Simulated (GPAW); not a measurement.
**puckered PAs monolayer: work function by functional and basis**

The cell holds 4 atoms: 2 P and 2 As. Cell: a = 4.700 Å, b = 3.504 Å, c = 20.350 Å, α = 90.0°, β = 90.0°, γ = 90.0°. Vacuum lies along c.

* method: GPAW, PAW setups; slab in vacuum (and 2 further levels or steps)
* program: GPAW 26.7.0
* settings of one run: mode pw, cutoff 400 eV, PBE, k mesh (6, 8), fermi-dirac smearing, smearing width 0.05 eV, nbands 160, dipole on, probe 6.8 Å, vac 9 Å
* cost: 10 runs, 16 min in all on 1 thread of Arm Neoverse V2, shared host (the runs of this entry)
* notes: Work functions of a gapped slab move with the place of the Fermi level in the gap; over the runs without a planted fault the highest filled level on the mesh lies 4.78 (lcao) to 5.20 eV (vdW-DF2) under the upper vacuum level. The layer’s cell and atoms come from the relaxation; spin-orbit coupling and temperature are left out.
* work function, both faces (Fermi level placed in the gap by the smearing): 4.40 eV
* ionisation energy from the upper face (highest filled level on the mesh): 4.87 eV
* electron affinity from the upper face (lowest empty Kohn-Sham level on the mesh): 3.95 eV
* dipole along the normal: -3.3e-5 e Å, near the numerical noise

With plane waves and PBE the ionisation energy from the upper face is 4.87 eV and the Kohn-Sham electron affinity 3.95 eV. The levels nearest the Fermi level on the mesh lie 0.921 eV apart, so the slab is gapped there: the smearing puts the Fermi level inside the gap, and from either face the ionisation energy is the work function plus 0.47 eV. Both are Kohn-Sham levels on the mesh, and semilocal gaps are too small, so the affinity tends to come out too large and the ionisation energy too small.

[Hosts, paths, dates, database ids (printed as entryN), source tags and the programs' standing remarks are cut or masked in the printed files.]
